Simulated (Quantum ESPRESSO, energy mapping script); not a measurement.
# TiBr2 monolayer: exchange couplings from total energies

Wanted: the magnetic order of TiBr2 monolayer, its couplings and an estimate of its ordering temperature, by PBE+U (3 eV), QE, GBRV.

Method: PBE with U = 3 eV on Ti d, ortho-atomic projectors; plane waves, U on orthogonalised atomic orbitals unless named otherwise, collinear spin, no spin–orbit coupling, in Quantum ESPRESSO 7.5.

## Step 1: The structure

The cell holds 3 atoms: 1 Ti and 2 Br. Cell: a = 3.629 Å, b = 3.629 Å, c = 18.246 Å, α = 90.0°, β = 90.0°, γ = 120.0°. It derives from TiBr2. one layer cut from the bulk crystal, unrelaxed, 15 A of vacuum. Vacuum lies along c.

A Hubbard U penalises fractional filling of the shell. It raises the cost of virtual hops to the neighbours, so couplings that rest on such hops usually weaken. These runs use Quantum ESPRESSO.

## Step 2: Which atoms carry moments

One run in the crystal's own cell, under PBE with U = 2.4 eV on Ti d, ortho-atomic projectors, Quantum ESPRESSO with GBRV potentials, shows which elements keep a moment. Transition or f elements with 0.3 μB or more enter the spin model; moments induced on other atoms do not.

Contents of pw.in:

```
&control
  calculation = 'scf'
  prefix = 'pw'
  outdir = './tmp/'
  pseudo_dir = './pseudo/'
  verbosity = 'low'
/
&system
  ibrav = 0
  nat = 3
  ntyp = 2
  ecutwfc = 45
  ecutrho = 360
  nbnd = 22
  occupations = 'smearing'
  smearing = 'fd'
  degauss = 0.00367493
  nspin = 2
  starting_magnetization(1) = 0.0833
/
&electrons
  conv_thr = 7.5e-09
  electron_maxstep = 120
  mixing_beta = 0.3
  mixing_mode = 'plain'
/
ATOMIC_SPECIES
  Ti 47.8670 Ti.upf
  Br 79.9040 Br.upf
CELL_PARAMETERS angstrom
  3.62899989 0.00000000 0.00000000
  -1.81449994 3.14280610 0.00000000
  0.00000000 0.00000000 18.24600000
ATOMIC_POSITIONS crystal
  Ti 0.00000000 0.00000000 0.50000000
  Br 0.66666667 0.33333333 0.58895100
  Br 0.33333333 0.66666667 0.41104900
K_POINTS automatic
  8 8 1 0 0 0
HUBBARD {ortho-atomic}
U Ti-3d 2.4
```

Run with:

```sh
OMP_NUM_THREADS=1 mpirun -n 4 pw.x -nk 4 -in pw.in > pw.out
```

Output:

```text
Program PWSCF v.7.5 starts
[...]
unit-cell volume          =    1404.3288 (a.u.)^3
     number of atoms/cell      =            3
[...]
number of electrons       =        26.00
     number of Kohn-Sham states=           22
     kinetic-energy cutoff     =      45.0000  Ry
     charge density cutoff     =     360.0000  Ry
     scf convergence threshold =      7.5E-09
[...]
Exchange-correlation=  SLA  PW   PBX  PBC
[...]
Hubbard projectors: ortho-atomic
     Hubbard parameters of DFT+U (Dudarev formulation) in eV:
[...]
atomic species   magnetization
[...]
12 Sym. Ops., with inversion, found
[...]
number of k points=    10  Fermi-Dirac smearing, width (Ry)=  0.0037
[...]
Number of occupied Hubbard levels =    1.0000
     Atomic wfc used for Hubbard projectors are orthogonalized
[...]
iteration #  1     ecut=    45.00 Ry     beta= 0.30
[...]
Number of occupied Hubbard levels =    3.0042
[...]
total energy              =    -212.90246846 Ry
     estimated scf accuracy    <       0.55400107 Ry
     total magnetization       =     1.69 Bohr mag/cell
     absolute magnetization    =     1.74 Bohr mag/cell
     iteration #  2     ecut=    45.00 Ry     beta= 0.30
[...]
total energy              =    -213.04145748 Ry
     estimated scf accuracy    <       0.08536030 Ry
     total magnetization       =     1.89 Bohr mag/cell
     absolute magnetization    =     1.90 Bohr mag/cell
     iteration #  3     ecut=    45.00 Ry     beta= 0.30
[...]
total energy              =    -213.06160815 Ry
     estimated scf accuracy    <       0.01607876 Ry
     total magnetization       =     2.00 Bohr mag/cell
     absolute magnetization    =     2.03 Bohr mag/cell
[...]
total energy              =    -213.06532042 Ry
[...]
iteration # 24     ecut=    45.00 Ry     beta= 0.30
[...]
total energy              =    -213.06532434 Ry
     estimated scf accuracy    <       0.00000001 Ry
     total magnetization       =     2.00 Bohr mag/cell
     absolute magnetization    =     2.07 Bohr mag/cell
     iteration # 25     ecut=    45.00 Ry     beta= 0.30
[...]
Magnetic moment per site  (integrated on atomic sphere of radius R)
     atom   1 (R=0.301)  charge= 10.0573  magn=  1.5310
     atom   2 (R=0.301)  charge=  5.1826  magn=  0.0010
     atom   3 (R=0.301)  charge=  5.1826  magn=  0.0010
     End of self-consistent calculation
     =================== HUBBARD OCCUPATIONS ===================
     ------------------------ ATOM    1 ------------------------
     Tr[ns(  1)] (up, down, total) =   2.20500  0.31064  2.51563
     Atomic magnetic moment for atom   1 =   1.89436
     SPIN  1
     eigenvalues:
       0.142  0.142  0.583  0.583  0.757
     eigenvectors (columns):
       0.000  0.000  0.000 -0.000  1.000
       0.002  0.811 -0.512 -0.281 -0.000
[...]
occupation matrix ns (before diag.):
[...]
SPIN  2
     eigenvalues:
[...]
eigenvectors (columns):
[...]
occupation matrix ns (before diag.):
[...]
0.000 -0.000 -0.042  0.055  0.000
      -0.000 -0.042  0.000  0.000  0.055
     Number of occupied Hubbard levels =    2.5156
 ------ SPIN UP ------------
          k = 0.0000 0.0000 0.0000 (  7219 PWs)   bands (ev):
   -57.9396 -34.2568 -34.2568 -34.1728 -16.8921 -16.4208  -6.4089  -4.0247
    -3.7846  -3.7846  -2.7343  -2.7343  -0.9024  -0.5037  -0.5037   2.2622
     2.2622   2.4898   3.6205   3.8215   4.0721   5.1223
          k = 0.0000 0.1443 0.0000 (  7199 PWs)   bands (ev):
   -57.9389 -34.2668 -34.2591 -34.1706 -16.7941 -16.3710  -6.2528  -4.4850
[...]
2.2805   3.0483   3.9813   4.1064   4.8458   5.3469
          k = 0.0000 0.2887 0.0000 (  7153 PWs)   bands (ev):
[...]
2.3647   3.9716   4.5753   4.7816   5.4638   5.7244
[...]
k = 0.0000-0.5774 0.0000 (  7176 PWs)   bands (ev):
[...]
------ SPIN DOWN ----------
[...]
k = 0.0000-0.5774 0.0000 (  7176 PWs)   bands (ev):
[...]
k = 0.2500 0.4330 0.0000 (  7143 PWs)   bands (ev):
[...]
3.6776   5.6836   5.7645   5.8672   6.6931   7.4382
          k = 0.2500 0.5774 0.0000 (  7134 PWs)   bands (ev):
   -56.3613 -32.7987 -32.7786 -32.4837 -16.0361 -16.0339  -5.8150  -5.4852
    -4.9934  -4.6033  -4.3228  -4.2736   2.3150   2.9314   3.1823   3.3048
     3.5296   5.6006   5.8877   6.5459   7.4276   7.7630
     the Fermi energy is     0.0624 ev
!    total energy              =    -213.06532487 Ry
     estimated scf accuracy    <          8.4E-10 Ry
     smearing contrib. (-TS)   =      -0.00142066 Ry
     internal energy E=F+TS    =    -213.06390421 Ry
     The total energy is F=E-TS. E is the sum of the following terms:
     one-electron contribution =    -737.00987494 Ry
     hartree contribution      =     370.15640647 Ry
     xc contribution           =     -70.54594352 Ry
     ewald contribution        =     224.23009634 Ry
     Hubbard energy            =       0.10541145 Ry
     total magnetization       =     2.00 Bohr mag/cell
     absolute magnetization    =     2.07 Bohr mag/cell
     convergence has been achieved in  25 iterations
=------------------------------------------------------------------------------=
   JOB DONE.
=------------------------------------------------------------------------------=
```

Elapsed: 64 s, on 4 MPI ranks of Arm Neoverse V2, shared host; peak memory 1.1 GiB.

Spin moment in the sphere by atom:

```
atom  spin moment in the sphere (μB)
 Ti1                            1.53
 Br2                            0.00
 Br3                            0.00
```

The run ends ferromagnetic; Ti carries the moments.

## Step 3: Order 1: parallel, cell A of 6 atoms

The parallel order is the zero of energy for this cell and mesh.

The potential files are GBRV's for PBE; pw.x takes the functional from them.

Contents of pw.in:

```
&control
  calculation = 'scf'
  prefix = 'pw'
  outdir = './tmp/'
  pseudo_dir = './pseudo/'
  verbosity = 'low'
/
&system
  ibrav = 0
  nat = 6
  ntyp = 2
  ecutwfc = 45
  ecutrho = 360
  nbnd = 39
  occupations = 'smearing'
  smearing = 'fd'
  degauss = 0.00367493
  nspin = 2
  starting_magnetization(1) = 0.0833
/
&electrons
  conv_thr = 1.5e-08
  electron_maxstep = 120
  mixing_beta = 0.3
  mixing_mode = 'plain'
/
ATOMIC_SPECIES
  Ti 47.8670 Ti.upf
  Br 79.9040 Br.upf
CELL_PARAMETERS angstrom
  3.62899989 0.00000000 0.00000000
  -3.62899989 6.28561219 0.00000000
  0.00000000 0.00000000 18.24600000
ATOMIC_POSITIONS crystal
  Ti 0.00000000 0.00000000 0.50000000
  Ti 0.00000000 0.50000000 0.50000000
  Br 0.66666667 0.16666667 0.58895100
  Br 0.66666667 0.66666667 0.58895100
  Br 0.33333333 0.33333333 0.41104900
  Br 0.33333333 0.83333333 0.41104900
K_POINTS automatic
  12 6 1 0 0 0
HUBBARD {ortho-atomic}
U Ti-3d 3
```

Output:

```text
[banner, memory and clock lines left out]
Program PWSCF v.7.5 starts
[...]
unit-cell volume          =    2808.6577 (a.u.)^3
     number of atoms/cell      =            6
[...]
number of electrons       =        52.00
     number of Kohn-Sham states=           39
     kinetic-energy cutoff     =      45.0000  Ry
     charge density cutoff     =     360.0000  Ry
     scf convergence threshold =      1.5E-08
[...]
Exchange-correlation=  SLA  PW   PBX  PBC
[...]
Hubbard projectors: ortho-atomic
     Hubbard parameters of DFT+U (Dudarev formulation) in eV:
[...]
atomic species   magnetization
[...]
4 Sym. Ops., with inversion, found
[...]
number of k points=    25  Fermi-Dirac smearing, width (Ry)=  0.0037
[...]
Number of occupied Hubbard levels =    2.0000
     Atomic wfc used for Hubbard projectors are orthogonalized
[...]
iteration #  1     ecut=    45.00 Ry     beta= 0.30
[...]
Number of occupied Hubbard levels =    5.9008
[...]
total energy              =    -425.77992595 Ry
     estimated scf accuracy    <       1.01620584 Ry
     total magnetization       =     3.54 Bohr mag/cell
     absolute magnetization    =     3.66 Bohr mag/cell
     iteration #  2     ecut=    45.00 Ry     beta= 0.30
[...]
total energy              =    -426.04828506 Ry
     estimated scf accuracy    <       0.12790441 Ry
     total magnetization       =     4.00 Bohr mag/cell
     absolute magnetization    =     4.03 Bohr mag/cell
     iteration #  3     ecut=    45.00 Ry     beta= 0.30
[...]
total energy              =    -426.08012654 Ry
     estimated scf accuracy    <       0.04125257 Ry
     total magnetization       =     4.00 Bohr mag/cell
     absolute magnetization    =     4.07 Bohr mag/cell
     iteration #  4     ecut=    45.00 Ry     beta= 0.30
[...]
total energy              =    -426.11048865 Ry
     estimated scf accuracy    <       0.03993947 Ry
     total magnetization       =     4.00 Bohr mag/cell
     absolute magnetization    =     4.10 Bohr mag/cell
     iteration #  5     ecut=    45.00 Ry     beta= 0.30
[...]
total energy              =    -426.14579278 Ry
     estimated scf accuracy    <       0.03526319 Ry
     total magnetization       =     4.00 Bohr mag/cell
     absolute magnetization    =     4.10 Bohr mag/cell
     iteration #  6     ecut=    45.00 Ry     beta= 0.30
[...]
total energy              =    -426.14506503 Ry
     estimated scf accuracy    <       0.01856134 Ry
     total magnetization       =     4.00 Bohr mag/cell
     absolute magnetization    =     4.10 Bohr mag/cell
     iteration #  7     ecut=    45.00 Ry     beta= 0.30
[...]
total energy              =    -426.14887631 Ry
     estimated scf accuracy    <       0.00172410 Ry
     total magnetization       =     4.00 Bohr mag/cell
     absolute magnetization    =     4.13 Bohr mag/cell
     iteration #  8     ecut=    45.00 Ry     beta= 0.30
[...]
total energy              =    -426.14960172 Ry
     estimated scf accuracy    <       0.00087247 Ry
     total magnetization       =     4.00 Bohr mag/cell
     absolute magnetization    =     4.12 Bohr mag/cell
     iteration #  9     ecut=    45.00 Ry     beta= 0.30
[...]
total energy              =    -426.15012788 Ry
     estimated scf accuracy    <       0.00010810 Ry
     total magnetization       =     4.00 Bohr mag/cell
     absolute magnetization    =     4.12 Bohr mag/cell
     iteration # 10     ecut=    45.00 Ry     beta= 0.30
[...]
total energy              =    -426.15023116 Ry
     estimated scf accuracy    <       0.00020753 Ry
     total magnetization       =     4.00 Bohr mag/cell
     absolute magnetization    =     4.12 Bohr mag/cell
     iteration # 11     ecut=    45.00 Ry     beta= 0.30
[...]
total energy              =    -426.15037758 Ry
     estimated scf accuracy    <       0.00003117 Ry
     total magnetization       =     4.00 Bohr mag/cell
     absolute magnetization    =     4.11 Bohr mag/cell
     iteration # 12     ecut=    45.00 Ry     beta= 0.30
[...]
total energy              =    -426.15038650 Ry
     estimated scf accuracy    <       0.00000220 Ry
     total magnetization       =     4.00 Bohr mag/cell
     absolute magnetization    =     4.11 Bohr mag/cell
     iteration # 13     ecut=    45.00 Ry     beta= 0.30
[...]
total energy              =    -426.15039008 Ry
     estimated scf accuracy    <       0.00000021 Ry
     total magnetization       =     4.00 Bohr mag/cell
     absolute magnetization    =     4.11 Bohr mag/cell
     iteration # 14     ecut=    45.00 Ry     beta= 0.30
[...]
total energy              =    -426.15039040 Ry
[...]
Atomic magnetic moment for atom   2 =   1.91600
     SPIN  1
     eigenvalues:
[...]
eigenvectors (columns):
[...]
occupation matrix ns (before diag.):
[...]
SPIN  2
     eigenvalues:
[...]
eigenvectors (columns):
[...]
occupation matrix ns (before diag.):
       0.027 -0.000 -0.000 -0.000  0.000
      -0.000  0.081 -0.000  0.000 -0.039
      -0.000 -0.000  0.081 -0.039  0.000
      -0.000  0.000 -0.039  0.048 -0.000
       0.000 -0.039  0.000 -0.000  0.048
     Number of occupied Hubbard levels =    4.9710
 ------ SPIN UP ------------
          k = 0.0000 0.0000 0.0000 ( 14395 PWs)   bands (ev):
   -57.6243 -57.6190 -34.1087 -34.0936 -33.9100 -33.8568 -33.8408 -33.8402
   -16.8267 -16.3627 -16.0491 -16.0237  -6.6491  -6.1775  -5.8675  -4.4083
    -4.3356  -4.1127  -3.9642  -3.6797  -3.6527  -3.6527  -2.6868  -2.6867
    -1.7541  -1.5521  -1.5517  -0.4519   1.2185   2.0249   2.5895   2.7122
     2.7129   2.8971   3.3805   3.6454   3.8024   3.8973   4.1320
          k = 0.0000 0.0962 0.0000 ( 14351 PWs)   bands (ev):
   -57.6239 -57.6193 -34.1077 -34.0946 -33.9054 -33.8557 -33.8449 -33.8419
   -16.7822 -16.3395 -16.1227 -16.0334  -6.4825  -6.1131  -5.7725  -4.6355
    -4.1746  -4.1425  -4.0590  -3.6625  -3.6587  -3.6228  -3.0986  -2.8481
    -1.7340  -1.4936  -1.4144  -0.5080   1.2649   1.9415   2.5332   2.7129
     2.8775   2.8789   3.2049   3.8571   3.9316   4.0522   4.2546
          k = 0.0000 0.1925 0.0000 ( 14308 PWs)   bands (ev):
   -57.6230 -57.6203 -34.1049 -34.0973 -33.8927 -33.8578 -33.8528 -33.8448
   -16.6570 -16.2815 -16.2752 -16.0949  -6.0494  -5.9406  -5.5263  -4.8563
[...]
2.8279   2.8280   3.4888   4.2026   4.3209   4.3310   4.6443
          k = 0.0000-0.2887 0.0000 ( 14306 PWs)   bands (ev):
[...]
2.7694   2.7705   4.0870   4.0872   4.6281   4.6282   4.8144
          k = 0.0833 0.0481 0.0000 ( 14358 PWs)   bands (ev):
[...]
2.7936   2.8790   3.3274   3.8571   3.9316   4.2058   4.3131
          k = 0.0833 0.1443 0.0000 ( 14327 PWs)   bands (ev):
[...]
2.7294   3.0837   3.3358   4.1072   4.1927   4.4677   4.5946
          k = 0.0833 0.2406 0.0000 ( 14333 PWs)   bands (ev):
[...]
2.6566   2.7896   3.9256   4.4616   4.5002   4.6711   4.8843
          k = 0.1667 0.0962 0.0000 ( 14324 PWs)   bands (ev):
[...]
2.7284   3.2433   3.4889   4.2026   4.3209   4.8048   4.8535
          k = 0.1667 0.1925 0.0000 ( 14324 PWs)   bands (ev):
[...]
2.6572   3.0353   3.9257   4.5002   4.6710   4.9718   5.1076
          k = 0.1667 0.2887 0.0000 ( 14362 PWs)   bands (ev):
[...]
2.7499   2.7503   4.4918   4.4918   4.9228   4.9229   5.1178
          k = 0.1667 0.0000 0.0000 ( 14333 PWs)   bands (ev):
[...]
k = 0.2500-0.0481 0.0000 ( 14298 PWs)   bands (ev):
[...]
[... cut ...]
[...]
k = 0.4167-0.0481 0.0000 ( 14298 PWs)   bands (ev):
[...]
k =-0.5000-0.2887 0.0000 ( 14352 PWs)   bands (ev):
[...]
k =-0.5000-0.1925 0.0000 ( 14306 PWs)   bands (ev):
[...]
k =-0.5000-0.0962 0.0000 ( 14306 PWs)   bands (ev):
[...]
k =-0.5000-0.5774 0.0000 ( 14286 PWs)   bands (ev):
[...]
------ SPIN DOWN ----------
[...]
k = 0.0000-0.2887 0.0000 ( 14306 PWs)   bands (ev):
[...]
k = 0.2500 0.2406 0.0000 ( 14333 PWs)   bands (ev):
[...]
k = 0.2500-0.0481 0.0000 ( 14298 PWs)   bands (ev):
[...]
k = 0.3333 0.1925 0.0000 ( 14290 PWs)   bands (ev):
[...]
k = 0.3333 0.2887 0.0000 ( 14312 PWs)   bands (ev):
[...]
k = 0.3333-0.0962 0.0000 ( 14307 PWs)   bands (ev):
[...]
k = 0.3333-0.0000 0.0000 ( 14318 PWs)   bands (ev):
[...]
k = 0.4167 0.2406 0.0000 ( 14299 PWs)   bands (ev):
[...]
k = 0.4167 0.4330 0.0000 ( 14318 PWs)   bands (ev):
[...]
k = 0.4167-0.0481 0.0000 ( 14298 PWs)   bands (ev):
[...]
3.9724   4.2442   5.3001   5.5013   5.6722   5.7027   6.1259
          k =-0.5000-0.2887 0.0000 ( 14352 PWs)   bands (ev):
[...]
4.3102   4.3105   4.5359   4.5363   4.5869   4.5872   6.0352
          k =-0.5000-0.1925 0.0000 ( 14306 PWs)   bands (ev):
[...]
4.3417   4.3425   4.7936   4.7936   4.8261   4.8263   6.2618
          k =-0.5000-0.0962 0.0000 ( 14306 PWs)   bands (ev):
[...]
2.1846   2.1850   3.2906   3.2909   3.4388   3.4389   4.0498   4.0505
     4.2595   4.2610   5.3194   5.3195   5.5143   5.5147   6.1714
          k =-0.5000-0.5774 0.0000 ( 14286 PWs)   bands (ev):
   -56.0267 -56.0260 -32.9169 -32.9163 -32.1110 -32.1091 -32.0780 -32.0776
   -16.0610 -16.0605 -15.9935 -15.9930  -5.7446  -5.7442  -5.4071  -5.4068
    -4.6522  -4.6516  -4.4187  -4.4184  -4.2756  -4.2752  -4.0362  -4.0358
     2.5762   2.5765   2.9741   2.9746   3.3357   3.3359   4.0355   4.0365
     4.2259   4.2278   5.7490   5.7492   5.8889   5.9615   5.9620
     the Fermi energy is     0.4075 ev
!    total energy              =    -426.15039069 Ry
     estimated scf accuracy    <       0.00000001 Ry
     smearing contrib. (-TS)   =      -0.00000000 Ry
     internal energy E=F+TS    =    -426.15039069 Ry
     The total energy is F=E-TS. E is the sum of the following terms:
     one-electron contribution =   -1474.39273088 Ry
     hartree contribution      =     740.90275231 Ry
     xc contribution           =    -141.26175360 Ry
     ewald contribution        =     448.46019366 Ry
     Hubbard energy            =       0.14114782 Ry
     total magnetization       =     4.00 Bohr mag/cell
     absolute magnetization    =     4.11 Bohr mag/cell
     convergence has been achieved in  15 iterations
```

It took 4.3 min on 4 MPI ranks; peak memory 2.5 GiB; 17 min of CPU time.

Spin moment in the sphere by atom:

```
atom  spin moment in the sphere (μB)
 Ti1                            1.59
 Ti2                            1.59
 Br3                            0.00
 Br4                            0.00
 Br5                            0.00
 Br6                            0.00
```

The run ends ferromagnetic.

(Continued in part 2 of 2.)

[Logs and program files are shortened in this print: banners, set-up blocks, solver, clock and traceback lines can be left out without a mark of their own.]

[Logs are printed without paths, hosts, clocks, repeated set-up lines and the standing remarks that a program may print on its own settings, such as how far it seeks lower states.]

[Hosts, paths, dates, database ids (printed as entryN), source tags and the programs' standing remarks are cut or masked in the printed files.]

[Where a cell is said to come from a database of computed structures, the database is the Materials Project.]
